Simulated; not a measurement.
# C on Cu(100): change of the work function

How does C on the hollow site change the work function of Cu(100) as the layer fills?

Method: plane-wave DFT, PBE, built-in PAW.

### Step 1. The starting structure

The cell holds 4 atoms: 4 Cu. Its edges and angles: a = 2.553 Å, b = 2.553 Å, c = 23.415 Å, α = 90.0°, β = 90.0°, γ = 90.0°. Vacuum lies along c.

### Step 2. The clean slab

The bare slab comes first, as the zero from which every change is counted. The two lowest layers are held at bulk places and the upper ones relax. The dipole correction removes the false field that a one-sided slab makes across the periodic vacuum, so each face gets a flat vacuum level of its own.

input.yaml

```yaml
crystal:
  lattice:
    - [2.5526554801, 0.0, 0.0]
    - [0.0, 2.5526554801, 0.0]
    - [0.0, 0.0, 23.415]
  atoms:
    - { symbol: Cu, position: [0.5, 0.5, 0.3843689942] }
    - { symbol: Cu, position: [0.0, 0.0, 0.4614563314] }
    - { symbol: Cu, position: [0.5, 0.5, 0.5385436686] }
    - { symbol: Cu, position: [0.0, 0.0, 0.6156310058] }
kpoints:
  mp_grid: { grid: [12, 12, 1] }
hamiltonian:
  xc: pbe
scf:
  occupations: { method: fermi_dirac, width: 0.1 }
  convergence: { dr2_threshold: 1.0e-08 }
efield:
  axis: 3
  dipole_correction: true
  ramp_position: 0.97
  ramp_width: 0.06
relax:
  f_tol: 0.02
  max_steps: 60
  constraints: [{ sites: [0, 1] }]
output:
  write_potential: true
  write_density: true
  volumetric_format: npy
```

Run with:

```
dft run input.yaml --threads 4 --pin off --max-ram 16384MiB --backend cpu --events-out ev --progress --plain --runs-dir out
```

Numbers of over 12 decimals in the logs are rounded to 6 here.

Log:

```text
Engine: dft, aarch64-unknown-linux-gnu
Pseudopotentials: kind: paw
Pseudopotential: Cu, paw, valence charge 19, recommended cutoff 420 eV (normal), Cu.paw
Functional definition: PBE
  parameter kappa = 0.804
  parameter beta = 0.066725
  exchange = pbe_x(kappa = kappa, mu = beta*pi^2/3)
  correlation = pbe_c(beta = beta)
Crystal: 4 atoms, lattice volume = 152.573 Å³
Basis set: ecut = 420 eV, 3011 PW (Γ), exchange–correlation on 36×36×320 points (8 copies of the dense FFT grid, shifted against one another)
Bands: 46, of which v1, the nominal top of the filled ones, is band 38 counted from 1 (37 counted from 0)
Symmetry: 8 space group operations
k-points: 28 of 144
Non-local potential: Cu, projectors of the file, l = 0: 3, l = 1: 2, l = 2: 3, l = 3: 1
PAW form: soft (Blöchl's): semilocal exchange-correlation on the pseudo side does not see the compensation charge
PAW one-centre angular grid: Cu, 590 points (default); XC on 64 Gauss nodes
Initial density: superposition of atomic densities (neutral atoms: chi_scale 0, normalization atom), corrected by the library's trained network
Initial wavefunctions: pseudopotential atomic-orbital guess
Functional: x = pbe(κ = 0.804, μ = 0.219515), c = pbe(β = 0.066725)
SCF iter   1: F=—  HF=-26499.487320 eV  |F-HF|=—  |Δ(HF+E_count)|=         —  Δρ=1.44e-3  dr2=1.11e-2  ethr=1.77e-3  p=-0.000 e·Å  D=-7.17e-15 V/Å  ΔV_dip=0.00 eV  dr2_dipole=9.36e-9  V_vac-E_F(+/−)=4.49/4.49 eV  ⟨swp⟩=8.7  Hψ=5648  notcnv=0  defer=4
efield: sawtooth ramp at fractional position 0.9700 (set: `efield.ramp_position`, or a place that a band, a saddle search or an elastic batch's reference lends), width 0.0600; the density the first Hamiltonian is built on has a dipole p = -0.000 e·Å; the dipole correction subtracts the counter field D = -7.17e-15 V/Å, which shifts the + side's vacuum level by +0.00 eV against the − side's; the planar-averaged density in the ramp window peaks in size at 3.2e-5 e/Å³
preconditioner: auto → LDOS  [metal: Δε(μ)=0.060 eV  Ē_g=8.062 eV  σ=0.100 eV  W_gap=0.15  n_scr=18 (ndim 8)  ℏωp=19.9 eV  f_vac=0.639  D(μ)=1.29/eV (n_scr^D=8)  β→1.0]
SCF iter   2: F=—  HF=-26499.492238 eV  |F-HF|=—  |Δ(HF+E_count)|=   4.92e-3  Δρ=1.83e-3  dr2=4.23e-3  ethr=1.46e-5  p=-0.000 e·Å  D=-6.15e-6 V/Å  ΔV_dip=0.00 eV  dr2_dipole=9.00e-8  V_vac-E_F(+/−)=4.58/4.58 eV  ⟨swp⟩=2.9  Hψ=2867  notcnv=0  defer=39
SCF iter   3: F=—  HF=-26499.491942 eV  |F-HF|=—  |Δ(HF+E_count)|=   2.96e-4  Δρ=1.46e-3  dr2=1.64e-3  ethr=5.57e-6  p=-0.000 e·Å  D=-3.99e-5 V/Å  ΔV_dip=0.00 eV  dr2_dipole=2.09e-7  V_vac-E_F(+/−)=4.57/4.57 eV  ⟨swp⟩=2.5  Hψ=2210  notcnv=0  defer=39
SCF iter   4: F=—  HF=-26499.491516 eV  |F-HF|=—  |Δ(HF+E_count)|=   4.26e-4  Δρ=1.91e-4  dr2=1.24e-4  ethr=2.16e-6  p=0.000 e·Å  D=2.29e-5 V/Å  ΔV_dip=-0.00 eV  dr2_dipole=3.77e-9  V_vac-E_F(+/−)=4.57/4.57 eV  ⟨swp⟩=2.0  Hψ=1832  notcnv=0  defer=39
SCF iter   5: F=—  HF=-26499.491529 eV  |F-HF|=—  |Δ(HF+E_count)|=   1.21e-5  Δρ=1.10e-4  dr2=2.44e-5  ethr=1.63e-7  p=-0.000 e·Å  D=-1.13e-5 V/Å  ΔV_dip=0.00 eV  dr2_dipole=1.50e-9  V_vac-E_F(+/−)=4.58/4.58 eV  ⟨swp⟩=2.1  Hψ=1761  notcnv=0  defer=39
SCF iter   6: F=—  HF=-26499.491521 eV  |F-HF|=—  |Δ(HF+E_count)|=   7.22e-6  Δρ=1.05e-4  dr2=1.04e-5  ethr=3.21e-8  p=0.000 e·Å  D=2.18e-5 V/Å  ΔV_dip=-0.00 eV  dr2_dipole=1.21e-8  V_vac-E_F(+/−)=4.58/4.58 eV  ⟨swp⟩=2.0  Hψ=1843  notcnv=0  defer=39
SCF iter   7: F=—  HF=-26499.491516 eV  |F-HF|=—  |Δ(HF+E_count)|=   4.87e-6  Δρ=2.78e-5  dr2=8.10e-7  ethr=1.37e-8  p=0.000 e·Å  D=4.93e-6 V/Å  ΔV_dip=-0.00 eV  dr2_dipole=2.35e-11  V_vac-E_F(+/−)=4.58/4.58 eV  ⟨swp⟩=2.1  Hψ=1738  notcnv=0  defer=39
SCF iter   8: F=—  HF=-26499.491526 eV  |F-HF|=—  |Δ(HF+E_count)|=   9.89e-6  Δρ=2.02e-5  dr2=4.10e-7  ethr=1.07e-9  p=0.000 e·Å  D=3.52e-6 V/Å  ΔV_dip=-0.00 eV  dr2_dipole=2.39e-9  V_vac-E_F(+/−)=4.58/4.58 eV  ⟨swp⟩=2.0  Hψ=1851  notcnv=0  defer=39
SCF iter   9: F=—  HF=-26499.491526 eV  |F-HF|=—  |Δ(HF+E_count)|=   1.27e-7  Δρ=8.57e-6  dr2=8.09e-8  ethr=5.39e-10  p=0.000 e·Å  D=5.31e-7 V/Å  ΔV_dip=-0.00 eV  dr2_dipole=3.70e-10  V_vac-E_F(+/−)=4.58/4.58 eV  ⟨swp⟩=2.0  Hψ=1812  notcnv=0  defer=39
SCF iter  10: F=-26499.491526 eV  HF=-26499.491526 eV  |F-HF|=5.54e-8  |Δ(HF+E_count)|=   3.77e-8  Δρ=1.16e-6  dr2=1.63e-9  ethr=1.32e-11  p=0.000 e·Å  D=2.44e-7 V/Å  ΔV_dip=-0.00 eV  dr2_dipole=7.46e-12  V_vac-E_F(+/−)=4.58/4.58 eV  ⟨swp⟩=8.1  Hψ=9221  notcnv=0
SCF 1 converged in 10 iterations: F = -26499.491526 eV  dr2 = 1.63e-9
  greatest PAW one-centre occupation: 1.000 electrons in one spin orbital (limit 2), on the Cu atom at site 3 (counted from 0), in its partial waves of l = 0
relax step   1: F+E_penalty+E_count = -26499.49152650 eV  Δ(F+E_penalty+E_count) = +0.000e0 eV  max|allowed force component| = 2.181e-1 eV/Å  Δτ_max = 0.0000 Å  (10 SCF iters, accepted)
Initial density: handed on by an earlier stage of this run
Initial wavefunctions: those handed on with the density
iter 1 solved again at ethr=4.94e-7 eV; its pass at ethr=3.10e-3 eV (dr2=3.76e-4 eV) is discarded
SCF iter   1: F=—  HF=-26499.493638 eV  |F-HF|=—  |Δ(HF+E_count)|=         —  Δρ=7.18e-4  dr2=3.81e-4  ethr=4.94e-7  p=0.000 e·Å  D=6.52e-7 V/Å  ΔV_dip=-0.00 eV  dr2_dipole=5.33e-7  V_vac-E_F(+/−)=4.58/4.58 eV  ⟨swp⟩=2.8  Hψ=4247  notcnv=0  defer=52
efield: sawtooth ramp at fractional position 0.9700 (set: `efield.ramp_position`, or a place that a band, a saddle search or an elastic batch's reference lends), width 0.0600; the density the first Hamiltonian is built on has a dipole p = 0.000 e·Å; the dipole correction subtracts the counter field D = 6.52e-7 V/Å, which shifts the + side's vacuum level by -0.00 eV against the − side's; the planar-averaged density in the ramp window peaks in size at 2.3e-5 e/Å³
preconditioner: auto → LDOS  [metal: Δε(μ)=0.090 eV  Ē_g=8.129 eV  σ=0.100 eV  W_gap=0.22  n_scr=18 (ndim 8)  ℏωp=19.9 eV  f_vac=0.638  D(μ)=1.28/eV (n_scr^D=8)  β→1.0]
SCF iter   2: F=—  HF=-26499.493457 eV  |F-HF|=—  |Δ(HF+E_count)|=   1.81e-4  Δρ=1.93e-4  dr2=8.92e-5  ethr=4.94e-7  p=0.000 e·Å  D=2.69e-4 V/Å  ΔV_dip=-0.01 eV  dr2_dipole=1.27e-5  V_vac-E_F(+/−)=4.58/4.58 eV  ⟨swp⟩=2.1  Hψ=2198  notcnv=0  defer=52
SCF iter   3: F=—  HF=-26499.493455 eV  |F-HF|=—  |Δ(HF+E_count)|=   2.54e-6  Δρ=1.84e-4  dr2=3.53e-5  ethr=1.17e-7  p=0.000 e·Å  D=1.03e-4 V/Å  ΔV_dip=-0.00 eV  dr2_dipole=5.88e-7  V_vac-E_F(+/−)=4.58/4.58 eV  ⟨swp⟩=2.0  Hψ=1859  notcnv=0  defer=52
SCF iter   4: F=—  HF=-26499.493464 eV  |F-HF|=—  |Δ(HF+E_count)|=   9.09e-6  Δρ=9.12e-5  dr2=8.65e-6  ethr=4.64e-8  p=0.000 e·Å  D=1.63e-4 V/Å  ΔV_dip=-0.00 eV  dr2_dipole=1.04e-7  V_vac-E_F(+/−)=4.58/4.58 eV  ⟨swp⟩=2.0  Hψ=1849  notcnv=0  defer=52
SCF iter   5: F=—  HF=-26499.493458 eV  |F-HF|=—  |Δ(HF+E_count)|=   5.47e-6  Δρ=2.20e-5  dr2=5.03e-7  ethr=1.14e-8  p=0.000 e·Å  D=1.56e-4 V/Å  ΔV_dip=-0.00 eV  dr2_dipole=1.16e-8  V_vac-E_F(+/−)=4.58/4.58 eV  ⟨swp⟩=2.0  Hψ=1786  notcnv=0  defer=52
SCF iter   6: F=—  HF=-26499.493458 eV  |F-HF|=—  |Δ(HF+E_count)|=   2.31e-7  Δρ=1.23e-5  dr2=1.50e-7  ethr=6.61e-10  p=0.000 e·Å  D=1.63e-4 V/Å  ΔV_dip=-0.00 eV  dr2_dipole=2.72e-9  V_vac-E_F(+/−)=4.58/4.58 eV  ⟨swp⟩=2.0  Hψ=1850  notcnv=0  defer=52
SCF iter   7: F=-26499.493458 eV  HF=-26499.493458 eV  |F-HF|=7.54e-9  |Δ(HF+E_count)|=   8.22e-8  Δρ=2.24e-6  dr2=5.35e-9  ethr=1.32e-11  p=0.000 e·Å  D=1.65e-4 V/Å  ΔV_dip=-0.00 eV  dr2_dipole=5.96e-12  V_vac-E_F(+/−)=4.58/4.58 eV  ⟨swp⟩=8.1  Hψ=9419  notcnv=0
SCF 2 converged in 7 iterations: F = -26499.493458 eV  dr2 = 5.35e-9
  greatest PAW one-centre occupation: 1.000 electrons in one spin orbital (limit 2), on the Cu atom at site 0 (counted from 0), in its partial waves of l = 0
relax step   2: F+E_penalty+E_count = -26499.49345845 eV  Δ(F+E_penalty+E_count) = -1.932e-3 eV  max|allowed force component| = 1.395e-1 eV/Å  Δτ_max = 0.0117 Å  (7 SCF iters, accepted)
SCF iter   1: F=—  HF=-26499.495286 eV  |F-HF|=—  |Δ(HF+E_count)|=         —  Δρ=1.19e-3  dr2=9.92e-4  ethr=1.36e-5  p=0.000 e·Å  D=1.65e-4 V/Å  ΔV_dip=-0.00 eV  dr2_dipole=3.18e-9  V_vac-E_F(+/−)=4.58/4.58 eV  ⟨swp⟩=3.2  Hψ=3121  notcnv=0  defer=52
efield: sawtooth ramp at fractional position 0.9700 (set: `efield.ramp_position`, or a place that a band, a saddle search or an elastic batch's reference lends), width 0.0600; the density the first Hamiltonian is built on has a dipole p = 0.000 e·Å; the dipole correction subtracts the counter field D = 1.65e-4 V/Å, which shifts the + side's vacuum level by -0.00 eV against the − side's; the planar-averaged density in the ramp window peaks in size at 2.2e-5 e/Å³
preconditioner: auto → LDOS  [metal: Δε(μ)=0.088 eV  Ē_g=8.129 eV  σ=0.100 eV  W_gap=0.21  n_scr=18 (ndim 8)  ℏωp=19.9 eV  f_vac=0.638  D(μ)=1.29/eV (n_scr^D=8)  β→1.0]
SCF iter   2: F=—  HF=-26499.494837 eV  |F-HF|=—  |Δ(HF+E_count)|=   4.49e-4  Δρ=3.85e-4  dr2=2.55e-4  ethr=1.31e-6  p=0.000 e·Å  D=5.86e-4 V/Å  ΔV_dip=-0.01 eV  dr2_dipole=3.47e-5  V_vac-E_F(+/−)=4.57/4.58 eV  ⟨swp⟩=2.0  Hψ=2546  notcnv=0  defer=52
SCF iter   3: F=—  HF=-26499.494808 eV  |F-HF|=—  |Δ(HF+E_count)|=   2.90e-5  Δρ=4.05e-4  dr2=1.71e-4  ethr=3.36e-7  p=0.000 e·Å  D=4.58e-4 V/Å  ΔV_dip=-0.01 eV  dr2_dipole=3.20e-6  V_vac-E_F(+/−)=4.57/4.58 eV  ⟨swp⟩=2.2  Hψ=2080  notcnv=0  defer=52
SCF iter   4: F=—  HF=-26499.494790 eV  |F-HF|=—  |Δ(HF+E_count)|=   1.79e-5  Δρ=6.85e-5  dr2=6.36e-6  ethr=2.25e-7  p=0.000 e·Å  D=4.56e-4 V/Å  ΔV_dip=-0.01 eV  dr2_dipole=2.50e-7  V_vac-E_F(+/−)=4.57/4.58 eV  ⟨swp⟩=2.0  Hψ=1803  notcnv=0  defer=52
SCF iter   5: F=—  HF=-26499.494796 eV  |F-HF|=—  |Δ(HF+E_count)|=   5.89e-6  Δρ=2.59e-5  dr2=9.68e-7  ethr=8.37e-9  p=0.000 e·Å  D=4.76e-4 V/Å  ΔV_dip=-0.01 eV  dr2_dipole=9.09e-8  V_vac-E_F(+/−)=4.57/4.58 eV  ⟨swp⟩=2.9  Hψ=1991  notcnv=0  defer=52
SCF iter   6: F=—  HF=-26499.494796 eV  |F-HF|=—  |Δ(HF+E_count)|=   1.95e-7  Δρ=7.50e-6  dr2=6.43e-8  ethr=1.27e-9  p=0.000 e·Å  D=4.75e-4 V/Å  ΔV_dip=-0.01 eV  dr2_dipole=4.68e-9  V_vac-E_F(+/−)=4.57/4.58 eV  ⟨swp⟩=2.0  Hψ=1717  notcnv=0  defer=52
SCF iter   7: F=—  HF=-26499.494796 eV  |F-HF|=—  |Δ(HF+E_count)|=   2.24e-7  Δρ=3.82e-6  dr2=1.47e-8  ethr=1.32e-11  p=0.000 e·Å  D=4.89e-4 V/Å  ΔV_dip=-0.01 eV  dr2_dipole=1.12e-10  V_vac-E_F(+/−)=4.57/4.58 eV  ⟨swp⟩=9.8  Hψ=9000  notcnv=0
SCF iter   8: F=—  HF=-26499.494796 eV  |F-HF|=—  |Δ(HF+E_count)|=   7.58e-8  Δρ=3.61e-6  dr2=1.52e-8  ethr=1.32e-11  p=0.000 e·Å  D=4.94e-4 V/Å  ΔV_dip=-0.01 eV  dr2_dipole=3.73e-10  V_vac-E_F(+/−)=4.57/4.58 eV  ⟨swp⟩=9.1  Hψ=8387  notcnv=0
SCF iter   9: F=-26499.494796 eV  HF=-26499.494796 eV  |F-HF|=1.35e-9  |Δ(HF+E_count)|=   1.27e-8  Δρ=1.23e-6  dr2=2.58e-9  ethr=1.32e-11  p=0.000 e·Å  D=4.96e-4 V/Å  ΔV_dip=-0.01 eV  dr2_dipole=1.02e-10  V_vac-E_F(+/−)=4.57/4.58 eV  ⟨swp⟩=6.8  Hψ=8438  notcnv=0
SCF 3 converged in 9 iterations: F = -26499.494796 eV  dr2 = 2.58e-9
relax step   3: F+E_penalty+E_count = -26499.49479638 eV  Δ(F+E_penalty+E_count) = -1.338e-3 eV  max|allowed force component| = 2.096e-3 eV/Å  Δτ_max = 0.0196 Å  (9 SCF iters, accepted)
NSCF: frozen V_eff on 28 k-points
the band table was solved once a step of the walk had ended and its energy, with any forces and stress, was formed, with the checks that follow a solve (6802 applications of the Hamiltonian). They found nothing against the state; the energy, forces and stress were not computed again (output.eigenvalues in the input reference)
WARN: The output density's exchange-correlation potential varies sharply where the density is thin. Do not read a vacuum level from v_tot or v_xc, or from such a field of the output density. On a cell that repeats whose density bears no net charge and no dipole along the vacuum's axis use v_es (v_loc + v_h of the components); under efield.dipole_correction with no amplitude use v_es + v_field, which holds any externa [...]
SCF converged after 9 iterations
Free energy (F): -26499.494796 eV
Harris-Foulkes:  -26499.494796 eV  (|F-HF|=1.35e-9)
Internal energy: -26499.450325 eV  (E = F + TS)
E sigma→0 (E₀):  -26499.472561 eV
Entropy (-TS):   -0.044472 eV (-11.118 meV/atom)
Fermi energy:    2.077824 eV
Dipole field:    D = 0.000480 V/Å  (p = 0.000405 e·Å, saw-weighted, corrected)
Work function:   Φ+ = 4.5707 eV   Φ− = 4.5819 eV
Levels:          The Fermi level and band energies are counted from a zero that moves with the ramp; work functions are not
--- Per-component energies (eV) ---
  E_band       = -2536.166477
  E_kinetic    = 1198.309528
  E_local      = -168854.315694  (includes V_loc(G=0)·N_el)
  E_nonlocal   = 1567.140430
  E_hartree    = 82915.850215
  E_xc         = -355.051919
  E_vxc        = -457.887175  (∫ρ·V_xc dr)
  E_paw        = -6658.907342  (= ΣΔE_a)
  E_vpaw       = -1821.114883  (= ΣTr[D̂ρ^β])
  E_aug_tail   = 0.001125  (compensation charges beyond the density's cutoff)
  E_efield     = 0.000000  (sawtooth field / dipole correction)
  E_vefield    = -0.000313  (∫n·V_field dr)
  E_ewald      = 63687.523332
  E_smearing   = -0.044472  (= −TS)
  E_closure    = -0.000000  (closes the sum)
  Σ components = -26499.494796   (vs F -26499.494796, Δ=0.00e0)
--- Forces (eV/Å), atoms counted from 1 ---
  atom   1  Cu    -0.00000000     0.00000000     0.10441416
  atom   2  Cu    -0.00000000     0.00000000    -0.10661276
  atom   3  Cu     0.00000000     0.00000000     0.00010983
  atom   4  Cu    -0.00000000     0.00000000     0.00209595
  max |Σ_I F_I| component: 7.18e-6 eV/Å
--- Band table (eV; the first three rows and the last of 28) ---
  k-point 0: bands = [... 34 lower, 0.3997, 0.6183, 0.6474, 0.6474, 0.6479, 1.6164, 3.1949, 6.4525, ... 4 higher]
  k-point 1: bands = [... 34 lower, 0.4671, 0.5052, 0.5494, 0.6055, 0.6780, 1.9009, 3.5303, 6.6065, ... 4 higher]
  k-point 2: bands = [... 34 lower, 0.4625, 0.4862, 0.5546, 0.6159, 0.6727, 2.5350, 4.3478, 7.0666, ... 4 higher]
  k-point 27: bands = [... 34 lower, 1.0039, 1.0231, 4.5597, 4.5597, 6.7457, 6.7457, 9.5125, 9.5174, ... 4 higher]
--- Relaxed structure (3 steps of the walk, 3 accepted, 0 SCFs on fresh bases) ---
  F+E_penalty+E_count = -26499.49479638 eV   max|allowed force component| = 2.096e-3 eV/Å
  atoms:
    - { symbol: Cu, position: [0.5, 0.5, 0.384369] }
    - { symbol: Cu, position: [0.0, 0.0, 0.461456] }
    - { symbol: Cu, position: [0.5, 0.5, 0.539882] }
    - { symbol: Cu, position: [0, 0.0, 0.615758] }
```

The job ended after 15 s (4 threads of Arm Neoverse V2, shared host; peak memory 0.51 GiB; 57 s of CPU time).

Relaxation path:

```csv
step,energy less that of the first step (eV),largest force component (eV/Å)
1,0.0000,0.2181
2,-0.0019,0.1395
3,-0.0033,0.0021
```

The run keeps the 8 symmetry operations that it works with, so distortions that break them were not tested.

The atoms that moved most (Å):

```csv
atom,dx,dy,dz,length
Cu3,0.000,0.000,0.031,0.031
```

The relaxed structure:

```cif
data_structure
_symmetry_space_group_name_H-M 'P 1'
_symmetry_Int_Tables_number 1
_cell_length_a 2.5527
_cell_length_b 2.5527
_cell_length_c 23.4150
_cell_angle_alpha 90.000
_cell_angle_beta 90.000
_cell_angle_gamma 90.000
_cell_volume 152.57
loop_
_atom_site_label
_atom_site_type_symbol
_atom_site_fract_x
_atom_site_fract_y
_atom_site_fract_z
_atom_site_occupancy
Cu1 Cu 0.50000 0.50000 0.38437 1
Cu2 Cu 0.00000 0.00000 0.46146 1
Cu3 Cu 0.50000 0.50000 0.53988 1
Cu4 Cu 0.00000 0.00000 0.61576 1
```

This step gave:

```
energy at zero smearing   : -26499.4726 eV
work function, upper face : 4.571 eV
dipole along the normal   : 4.05e-4 e·Å
```

Running mean over 1.805 Å of the planar mean; the ramp of the sawtooth is left out. Electron's electrostatic potential energy less the Fermi level against z:

```csv
z (Å),electron's electrostatic potential energy less the Fermi level (eV)
3.0,4.58
3.5,4.58
4.0,4.58
4.5,4.58
5.0,4.58
5.5,4.57
6.0,4.54
6.5,4.45
7.0,4.10
7.5,2.70
8.0,-1.44
8.5,-6.20
9.0,-8.30
9.5,-8.63
10.0,-8.72
10.5,-8.78
11.0,-8.72
11.5,-8.54
12.0,-8.55
12.5,-8.77
13.0,-8.94
13.5,-9.00
14.0,-8.80
14.5,-8.20
15.0,-5.53
15.5,-0.619
16.0,3.08
16.5,4.18
17.0,4.46
17.5,4.54
18.0,4.56
18.5,4.57
19.0,4.57
19.5,4.57
20.0,4.57
```

The relaxation took 3 steps and lowered the energy by 0.0033 eV; the largest force on the free atoms ends at 0.0021 eV/Å.

The work function of the upper face is 4.57 eV.

(Continued in part 2 of 4.)

[Logs are printed without paths, hosts, clocks, repeated set-up lines and the standing remarks that a program may print on its own settings, such as how far it seeks lower states.]

[Hosts, paths, dates, database ids (printed as entryN), source tags and the programs' standing remarks are cut or masked in the printed files.]

[Maps of the electrostatic potential energy from the program leave out the sawtooth potential of an applied field or a dipole correction, so their vacuum need not be flat; planar profiles and work functions include it.]
